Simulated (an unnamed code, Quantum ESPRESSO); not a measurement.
# honeycomb PN, layer by layer, part 4 of 7

Wanted: polarisability and band edges of honeycomb PN, layer by layer.

Quantum ESPRESSO 7.5; plane-wave DFT, PBE, GBRV ultrasoft pseudopotentials; geometry by the unnamed code with PAW datasets.

So far. Step 6 (Potential by pp.x, 1 layer): The slope in the vacuum is 0.100 eV/Å for an applied 0.10 V/Å, as it should be. Step 7 (Band structure, 1 layer: no field): Along this path the valence top lies between K and Γ and the conduction bottom at M.

## 9. Geometry from the unnamed code, 2 layers

Level of this step: plane-wave DFT, PBE-D3(BJ), unnamed-code PAW (unnamed code).

System of this step: honeycomb PN, 2 layers, AA' stacking. The cell holds 4 atoms: 2 N and 2 P. Cell: a = 2.730 Å, b = 2.730 Å, c = 22.020 Å, α = 90.0°, β = 90.0°, γ = 120.0°. It derives from PN. Vacuum lies along c.

File input.yaml:

```yaml
crystal:
  lattice:
    - [2.73, 0.0, 0.0]
    - [-1.365, 2.3642493523, 0.0]
    - [0.0, 0.0, 22.02]
  atoms:
    - { symbol: "N", position: [0.6666666667, 0.3333333333, 0.3860127157] }
    - { symbol: P, position: [0.3333333333, 0.6666666667, 0.4250681199] }
    - { symbol: "N", position: [0.3333333333, 0.6666666667, 0.5749318801] }
    - { symbol: P, position: [0.6666666667, 0.3333333333, 0.6139872843] }
kpoints:
  mp_grid: { grid: [12, 12, 1] }
hamiltonian:
  xc: pbe
  dispersion: d3bj
scf:
  occupations: { method: fermi_dirac, width: 0.05 }
  convergence: { dr2_threshold: 1.0e-08 }
efield:
  axis: 3
  dipole_correction: true
  ramp_position: 0.97
  ramp_width: 0.04
relax:
  f_tol: 0.01
  cell: { fix: [c, alpha, beta] }
output:
  write_potential: true
  write_density: true
  volumetric_format: npy
```

Started as:

```console
$ dft run input.yaml --threads 2 --pin off --max-ram 4096MiB --backend cpu --events-out ev --progress --plain --runs-dir out
```

Numbers of over 12 decimals in the logs are rounded to 6 here.

Output:

```text
[...]
Crystal: 4 atoms, lattice volume = 142.126 Å³
Basis set: ecut = 420 eV, 2803 PW (Γ), exchange–correlation on 40×40×300 points (8 copies of the dense FFT grid, shifted against one another)
Bands: 14, of which v1, the nominal top of the filled ones, is band 10 counted from 1 (9 counted from 0)
Symmetry: 6 space group operations
[...]
k-points: 19 of 144 (time reversal used)
[...]
SCF iter   1: F=—  HF=-2278.846696 eV  |F-HF|=—  |Δ(HF+E_count)|=         —  Δρ=6.60e-3  dr2=9.13e-2  ethr=1.77e-3  p=0.054 e·Å  D=6.93e-2 V/Å  ΔV_dip=-1.53 eV  dr2_dipole=7.96e-3  V_vac-E_F(+/−)=4.64/6.17 eV  ⟨swp⟩=8.6  Hψ=2244  notcnv=0
[...]
SCF iter   9: F=-2278.824291 eV  HF=-2278.824291 eV  |F-HF|=1.59e-8  |Δ(HF+E_count)|=   5.69e-9  Δρ=1.69e-6  dr2=3.04e-9  ethr=5.00e-11  p=0.048 e·Å  D=6.13e-2 V/Å  ΔV_dip=-1.35 eV  dr2_dipole=3.16e-10  V_vac-E_F(+/−)=5.32/6.67 eV  ⟨swp⟩=10.9  Hψ=2090  notcnv=0
SCF 1 converged in 9 iterations: F = -2278.824291 eV  dr2 = 3.04e-9
[...]
relax step   1: F+E_penalty+E_count = -2278.82429121 eV  Δ(F+E_penalty+E_count) = +0.000e0 eV  max|allowed force component| = 1.691e-1 eV/Å  Δτ_max = 0.0000 Å  P = -0.314 GPa  Ω = 142.126 Å³  fix = [c, alpha, beta]  reactions: c +0.868 GPa  (9 SCF iters, accepted)
Crystal: 4 atoms, lattice volume = 140.694 Å³
Basis set: ecut = 420 eV, 2779 PW (Γ), exchange–correlation on 40×40×300 points (8 copies of the dense FFT grid, shifted against one another)
[...]
SCF iter  10: F=-2278.852738 eV  HF=-2278.852738 eV  |F-HF|=4.64e-11  |Δ(HF+E_count)|=   1.87e-8  Δρ=1.16e-6  dr2=1.72e-9  ethr=5.00e-11  p=0.053 e·Å  D=6.84e-2 V/Å  ΔV_dip=-1.51 eV  dr2_dipole=3.93e-10  V_vac-E_F(+/−)=5.30/6.81 eV  ⟨swp⟩=10.8  Hψ=2053  notcnv=0
SCF 2 converged in 10 iterations: F = -2278.852738 eV  dr2 = 1.72e-9
[...]
relax step   2: F+E_penalty+E_count = -2278.85273790 eV  Δ(F+E_penalty+E_count) = -2.845e-2 eV  max|allowed force component| = 8.454e-2 eV/Å  Δτ_max = 0.1931 Å  P = -0.191 GPa  Ω = 140.694 Å³  energy of the carried Pulay correction = +1.190e-3 eV  fix = [c, alpha, beta]  reactions: c -0.170 GPa  (10 SCF iters, accepted)
Crystal: 4 atoms, lattice volume = 140.582 Å³
[...]
SCF iter   8: F=-2278.853097 eV  HF=-2278.853097 eV  |F-HF|=9.32e-11  |Δ(HF+E_count)|=  5.66e-10  Δρ=5.79e-7  dr2=2.99e-10  ethr=5.00e-11  p=0.053 e·Å  D=6.77e-2 V/Å  ΔV_dip=-1.49 eV  dr2_dipole=4.12e-12  V_vac-E_F(+/−)=5.31/6.80 eV  ⟨swp⟩=10.1  Hψ=1928  notcnv=0
SCF 3 converged in 8 iterations: F = -2278.853097 eV  dr2 = 2.99e-10
relax step   3: F+E_penalty+E_count = -2278.85309666 eV  Δ(F+E_penalty+E_count) = -3.588e-4 eV  max|allowed force component| = 5.014e-2 eV/Å  Δτ_max = 0.0054 Å  P = -0.119 GPa  Ω = 140.582 Å³  energy of the carried Pulay correction = +1.284e-3 eV  fix = [c, alpha, beta]  reactions: c -0.108 GPa  (8 SCF iters, accepted)
[...]
relax step   4: F+E_penalty+E_count = -2278.85339272 eV  Δ(F+E_penalty+E_count) = -2.961e-4 eV  max|allowed force component| = 4.359e-4 eV/Å  Δτ_max = 0.0072 Å  P = -0.005 GPa  Ω = 140.413 Å³  energy of the carried Pulay correction = +1.425e-3 eV  fix = [c, alpha, beta]  reactions: c -0.009 GPa  (8 SCF iters, accepted)
[...]
SCF iter   4: F=-2278.852176 eV  HF=-2278.852176 eV  |F-HF|=2.34e-9  |Δ(HF+E_count)|=   1.20e-8  Δρ=3.76e-6  dr2=8.04e-9  ethr=5.00e-11  p=0.052 e·Å  D=6.66e-2 V/Å  ΔV_dip=-1.47 eV  dr2_dipole=1.53e-9  V_vac-E_F(+/−)=5.32/6.79 eV  ⟨swp⟩=11.6  Hψ=2495  notcnv=0
SCF 5 converged in 4 iterations: F = -2278.852176 eV  dr2 = 8.04e-9
relax step   5: F+E_penalty+E_count = -2278.85217595 eV  Δ(F+E_penalty+E_count) = +1.217e-3 eV  max|allowed force component| = 2.090e-4 eV/Å  Δτ_max = 0.0000 Å  P = -0.020 GPa  Ω = 140.413 Å³  fix = [c, alpha, beta]  reactions: c -0.004 GPa  stress off target by 2.86e-2 GPa on what of the cell is left free  SCF on the basis re-selected at this cell (its energy is not comparable with the rows above)  (4 SCF iters)
[...]
SCF converged after 4 iterations
Free energy (F): -2278.852176 eV
[...]
Internal energy: -2278.852172 eV  (E = F + TS)
E sigma→0 (E₀):  -2278.852174 eV
Entropy (-TS):   -0.000004 eV (-0.001 meV/atom)
Fermi energy:    -1.060086 eV
Dipole field:    D = 0.066657 V/Å  (p = 0.051724 e·Å, saw-weighted, corrected)
Work function:   Φ+ = 5.3226 eV   Φ− = 6.7904 eV
[...]
--- Forces (eV/Å), atoms counted from 1 ---
  atom   1  N      0.00000000     0.00000000    -0.00021011
  atom   2  P     -0.00000000     0.00000000    -0.00012324
  atom   3  N     -0.00000000     0.00000000     0.00014741
  atom   4  P      0.00000000    -0.00000000     0.00018167
  max |Σ_I F_I| component: 4.27e-6 eV/Å
--- Stress (GPa, compression-positive) ---
       -0.028608      -0.000000       0.000000
       -0.000000      -0.028608       0.000000
        0.000000       0.000000      -0.003907
  P = ⅓ Tr σ = -0.0204 GPa (-0.204 kbar)
--- Band table (eV; the first three rows and the last of 19) ---
  k-point 0: bands = [... 6 lower, -4.0155, -4.0155, -3.3915, -2.2903, 2.4056, 3.3279, 3.9841, 4.4763]
  k-point 1: bands = [... 6 lower, -4.8109, -4.2046, -3.2213, -2.1400, 2.8243, 3.7398, 3.9638, 4.3215]
  k-point 2: bands = [... 6 lower, -5.4220, -4.6691, -2.9292, -1.8944, 2.5099, 3.2551, 3.9421, 5.0307]
  k-point 18: bands = [... 6 lower, -5.2982, -4.5335, -3.2591, -2.5281, -0.0762, 0.6625, 3.6622, 4.3436]
--- Relaxed structure (4 steps of the walk, 4 accepted, 1 SCFs on fresh bases) ---
[...]
cell:  # Å, volume = 140.4133 Å³
    - [2.713502, 0.0, 0]
    - [-1.356751, 2.349961, 0]
    - [0, 0, 22.02]
  atoms:
    - { symbol: N, position: [0.666667, 0.333333, 0.377789] }
    - { symbol: P, position: [0.333333, 0.666667, 0.417284] }
    - { symbol: N, position: [0.333333, 0.666667, 0.582742] }
    - { symbol: P, position: [0.666667, 0.333333, 0.622185] }
```

Run time: 9.6 s. Hardware: 2 threads of Arm Neoverse V2, shared host; peak memory 0.35 GiB; 19 s of CPU time.

The steps of the relaxation:

```
step  energy less that of the first step (eV)  largest force component (eV/Å)  pressure (GPa)  volume (Å³)
   1                                   0.0000                          0.1691           -0.31       142.13
   2                                  -0.0284                          0.0845           -0.19       140.69
   3                                  -0.0288                          0.0501           -0.12       140.58
   4                                  -0.0291                          0.0004           -0.01       140.41
  5*                                  -0.0279                          0.0002           -0.02       140.41
```

Relaxation steps marked * repeat the geometry before them on a plane-wave basis chosen anew for their cell, so energy and pressure can jump there.

```csv
cell as run,before,after,change
a (Å),2.730,2.714,-0.6 %
b (Å),2.730,2.714,-0.6 %
```

The atoms that moved most (Å, along periodic axes as changes of fractional coordinates times the final cell, across vacuum about the mean position):

```
atom     dx     dy      dz  length
  N1  0.000  0.000  -0.181   0.181
  P4  0.000  0.000   0.181   0.181
  N3  0.000  0.000   0.172   0.172
  P2  0.000  0.000  -0.171   0.171
```

Final coordinates:

```xyz
4
Lattice="2.7135 0.0000 0.0000 -1.3568 2.3500 0.0000 0.0000 0.0000 22.0200" Properties=species:S:1:pos:R:3
N     1.3568    0.7833    8.3189
P     0.0000    1.5666    9.1886
N     0.0000    1.5666   12.8320
P     1.3568    0.7833   13.7005
```

Read from the output:

```
free energy                                                      : -2278.8522 eV
Fermi energy                                                     : -1.060 eV
gap by band count                                                : 1.043 eV
dipole along the normal                                          : 0.05172 e·Å
vacuum level at the upper face over a Fermi level inside the gap : 5.323 eV
vacuum level at the lower face over a Fermi level inside the gap : 6.790 eV
```

## 10. Self-consistent run, 2 layers: no field

Level of this step: plane-wave DFT, PBE, GBRV ultrasoft pseudopotentials (Quantum ESPRESSO 7.5).

File n2.f0.in:

```
&control
  prefix = 'n2.f0'
  outdir = './out'
  pseudo_dir = './pseudo'
  calculation = 'scf'
  tprnfor = .true.
  tefield = .true.
  dipfield = .true.
/
&system
  ibrav = 0
  nat = 4
  ntyp = 2
  ecutwfc = 40
  ecutrho = 200
  occupations = 'smearing'
  smearing = 'fd'
  degauss = 0.004
  edir = 3
  emaxpos = 0.97
  eopreg = 0.04
  eamp = 0.0
  nbnd = 14
/
&electrons
  conv_thr = 1e-09
  mixing_beta = 0.4
  electron_maxstep = 120
  mixing_mode = 'plain'
/
ATOMIC_SPECIES
  N   14.0070  n_pbe_v1.2.uspp.F.UPF
  P   30.9738  p_pbe_v1.5.uspp.F.UPF
CELL_PARAMETERS angstrom
  2.71350163012443 0.00000000000000 -0.00000000000000
  -1.35675081506221 2.34996134489824 -0.00000000000000
  -0.00000000000000 -0.00000000000000 22.02000000000000
ATOMIC_POSITIONS crystal
  N   0.666666666667 0.333333333333 0.377788579516
  P   0.333333333333 0.666666666667 0.417284122501
  N   0.333333333333 0.666666666667 0.582742353144
  P   0.666666666667 0.333333333333 0.622184944838
K_POINTS automatic
  12 12 1 0 0 0
```

Started as:

```console
$ OMP_NUM_THREADS=1 mpirun -n 2 pw.x -nk 2 -in n2.f0.in > n2.f0.out
```

Output:

```text
[banner, memory and clock lines left out]
Program PWSCF v.7.5 starts
[...]
number of electrons       =        20.00
     number of Kohn-Sham states=           14
     kinetic-energy cutoff     =      40.0000  Ry
     charge density cutoff     =     200.0000  Ry
[...]
number of k points=    74  Fermi-Dirac smearing, width (Ry)=  0.0040
[...]
Dense  grid:    45271 G-vectors     FFT dimensions: (  24,  24, 192)
[...]
negative rho (up, down):  7.161E-05 0.000E+00
[...]
Starting wfcs are   16 randomized atomic wfcs
[...]
negative rho (up, down):  9.378E-05 0.000E+00
[...]
estimated scf accuracy    <       0.91400520 Ry
[...]
negative rho (up, down):  1.057E-04 0.000E+00
[...]
estimated scf accuracy    <      18.76811764 Ry
[...]
negative rho (up, down):  1.255E-04 0.000E+00
[...]
estimated scf accuracy    <       8.66019586 Ry
[...]
negative rho (up, down):  1.322E-04 0.000E+00
[...]
estimated scf accuracy    <       0.04985130 Ry
[...]
negative rho (up, down):  1.411E-04 0.000E+00
[...]
estimated scf accuracy    <       0.02504314 Ry
[...]
negative rho (up, down):  1.586E-04 0.000E+00
[...]
estimated scf accuracy    <       0.00855512 Ry
[...]
negative rho (up, down):  1.868E-04 0.000E+00
[...]
estimated scf accuracy    <       0.00096135 Ry
[...]
negative rho (up, down):  2.083E-04 0.000E+00
[...]
estimated scf accuracy    <       0.00046107 Ry
[...]
negative rho (up, down):  2.152E-04 0.000E+00
[...]
estimated scf accuracy    <       0.00041944 Ry
[...]
negative rho (up, down):  2.279E-04 0.000E+00
[...]
estimated scf accuracy    <       0.00029933 Ry
[...]
negative rho (up, down):  2.427E-04 0.000E+00
[...]
estimated scf accuracy    <       0.00022112 Ry
[...]
negative rho (up, down):  2.920E-04 0.000E+00
[...]
estimated scf accuracy    <       0.00013911 Ry
[...]
negative rho (up, down):  2.682E-04 0.000E+00
[...]
estimated scf accuracy    <       0.00000135 Ry
[...]
negative rho (up, down):  2.621E-04 0.000E+00
[...]
estimated scf accuracy    <       0.00000006 Ry
[...]
negative rho (up, down):  2.596E-04 0.000E+00
[...]
Total length         39.9473 bohr
[...]
estimated scf accuracy    <          9.6E-09 Ry
[...]
negative rho (up, down):  2.596E-04 0.000E+00
[...]
Computed dipole along edir(3) :
        Dipole                0.1017 Ry au,          0.2586 Debye
        Dipole field          0.0013 Ry au,
        Potential amp.       -0.1078 Ry
        Total length         39.9473 bohr
[...]
the Fermi energy is    -1.0729 ev
!    total energy              =     -71.22786036 Ry
     estimated scf accuracy    <          4.7E-10 Ry
     smearing contrib. (-TS)   =      -0.00000091 Ry
     internal energy E=F+TS    =     -71.22785945 Ry
[...]
one-electron contribution =    -631.10217590 Ry
     hartree contribution      =     320.03329317 Ry
     xc contribution           =     -22.69664909 Ry
     ewald contribution        =     262.53753508 Ry
     electric field correction =       0.00013729 Ry
     convergence has been achieved in  16 iterations
     negative rho (up, down):  2.596E-04 0.000E+00
[...]
Total force =     0.004258     Total SCF correction =     0.000053
[...]
```

Read from the output:

* free energy: -969.1044 eV
* Fermi energy: -1.073 eV
* dipole along the normal: 0.05384 e·Å
* valence top, on the run's zero: -1.617 eV
* conduction bottom, on the run's zero: -0.6139 eV
* gap by band count: 1.003 eV

## 11. Electrostatic potential, 2 layers

File n2.f0.pot.in:

```
&inputpp
  prefix = 'n2.f0'
  outdir = './out'
  filplot = 'n2.f0.pot.dat'
  plot_num = 11
/
```

Started as:

```console
$ OMP_NUM_THREADS=1 mpirun -n 2 pp.x -in n2.f0.pot.in > n2.f0.pot.out
```

Read from the output:

- slope of the potential above: 4.80e-5 eV/Å
- upper vacuum line continued to the top atoms, over the valence top: 5.841 eV
- slope of the potential below: 2.17e-6 eV/Å
- lower vacuum line continued to the bottom atoms, over the valence top: 7.369 eV
- vacuum level at the upper face over the valence top of the mesh: 5.841 eV
- vacuum level at the lower face over the valence top of the mesh: 7.369 eV

## 12. Ground state, 2 layers: field 0.1 V/Å

n2.f1.in is the input of step 10 with these lines changed:

```diff
@@ -1,3 +1,3 @@
 &control
-  prefix = 'n2.f0'
+  prefix = 'n2.f1'
   outdir = './out'
@@ -21,3 +21,3 @@
   eopreg = 0.04
-  eamp = 0.0
+  eamp = 0.00194469
   nbnd = 14
@@ -29,2 +29,3 @@
   mixing_mode = 'plain'
+  startingpot = 'file'
 /
```

Started as:

```console
$ cp -r out/n2.f0.save out/n2.f1.save
$ OMP_NUM_THREADS=1 mpirun -n 2 pw.x -nk 2 -in n2.f1.in > n2.f1.out
```

Output:

```text
[banner, memory and clock lines left out]
Program PWSCF v.7.5 starts
[...]
number of electrons       =        20.00
     number of Kohn-Sham states=           14
     kinetic-energy cutoff     =      40.0000  Ry
     charge density cutoff     =     200.0000  Ry
[...]
number of k points=    74  Fermi-Dirac smearing, width (Ry)=  0.0040
[...]
Dense  grid:    45271 G-vectors     FFT dimensions: (  24,  24, 192)
[...]
The initial density is read from file :
[...]
negative rho (up, down):  2.596E-04 0.000E+00
[...]
Starting wfcs are   16 randomized atomic wfcs
[...]
negative rho (up, down):  2.595E-04 0.000E+00
[...]
estimated scf accuracy    <       0.00150496 Ry
[...]
negative rho (up, down):  2.591E-04 0.000E+00
[...]
estimated scf accuracy    <       0.00219052 Ry
[...]
negative rho (up, down):  2.594E-04 0.000E+00
[...]
estimated scf accuracy    <       0.00001391 Ry
[...]
negative rho (up, down):  2.595E-04 0.000E+00
[...]
estimated scf accuracy    <       0.00001903 Ry
[...]
negative rho (up, down):  2.596E-04 0.000E+00
[...]
estimated scf accuracy    <       0.00000424 Ry
[...]
negative rho (up, down):  2.597E-04 0.000E+00
[...]
estimated scf accuracy    <       0.00000041 Ry
[...]
negative rho (up, down):  2.597E-04 0.000E+00
[...]
estimated scf accuracy    <          7.3E-09 Ry
[...]
negative rho (up, down):  2.597E-04 0.000E+00
[...]
estimated scf accuracy    <          1.2E-09 Ry
[...]
negative rho (up, down):  2.597E-04 0.000E+00
[...]
Computed dipole along edir(3) :
        Dipole                0.1414 Ry au,          0.3594 Debye
        Dipole field          0.0019 Ry au,
        E field amplitude [Ha a.u.]:  1.9447E-03
        Potential amp.        0.0056 Ry
        Total length         39.9473 bohr
[...]
the Fermi energy is    -1.0302 ev
!    total energy              =     -71.22833324 Ry
     estimated scf accuracy    <          3.8E-11 Ry
     smearing contrib. (-TS)   =      -0.00000029 Ry
     internal energy E=F+TS    =     -71.22833296 Ry
[...]
one-electron contribution =    -631.12788206 Ry
     hartree contribution      =     320.06011657 Ry
     xc contribution           =     -22.69781775 Ry
     ewald contribution        =     262.53753508 Ry
     electric field correction =      -0.00028480 Ry
     convergence has been achieved in   9 iterations
     negative rho (up, down):  2.597E-04 0.000E+00
[...]
Total force =     0.004223     Total SCF correction =     0.000009
[...]
```

Numbers from this step:

* free energy: -969.1108 eV
* Fermi energy: -1.030 eV
* dipole along the normal: 0.07483 e·Å
* valence top, on the run's zero: -1.643 eV
* conduction bottom, on the run's zero: -0.5030 eV
* gap by band count: 1.140 eV

## 13. Electrostatic potential, 2 layers

File n2.f1.pot.in:

```
&inputpp
  prefix = 'n2.f1'
  outdir = './out'
  filplot = 'n2.f1.pot.dat'
  plot_num = 11
/
```

Started as:

```console
$ OMP_NUM_THREADS=1 mpirun -n 2 pp.x -in n2.f1.pot.in > n2.f1.pot.out
```

Numbers from this step:

```
slope of the potential above                                          : 0.1000 eV/Å
upper vacuum line continued to the top atoms, over the valence top    : 5.846 eV
slope of the potential below                                          : 0.1000 eV/Å
lower vacuum line continued to the bottom atoms, over the valence top : 7.431 eV
```

The slope in the vacuum is 0.100 eV/Å for an applied 0.10 V/Å, as it should be.

[end of part 4 of 7]

[Logs are printed without paths, hosts, clocks, repeated set-up lines and the standing remarks that a program may print on its own settings, such as how far it seeks lower states.]

[Hosts, paths, dates, database ids (printed as entryN), source tags and the programs' standing remarks are cut or masked in the printed files.]

[Maps of the electrostatic potential energy from the unnamed code leave out the sawtooth potential of an applied field or a dipole correction, so their vacuum need not be flat; planar profiles and work functions include it.]
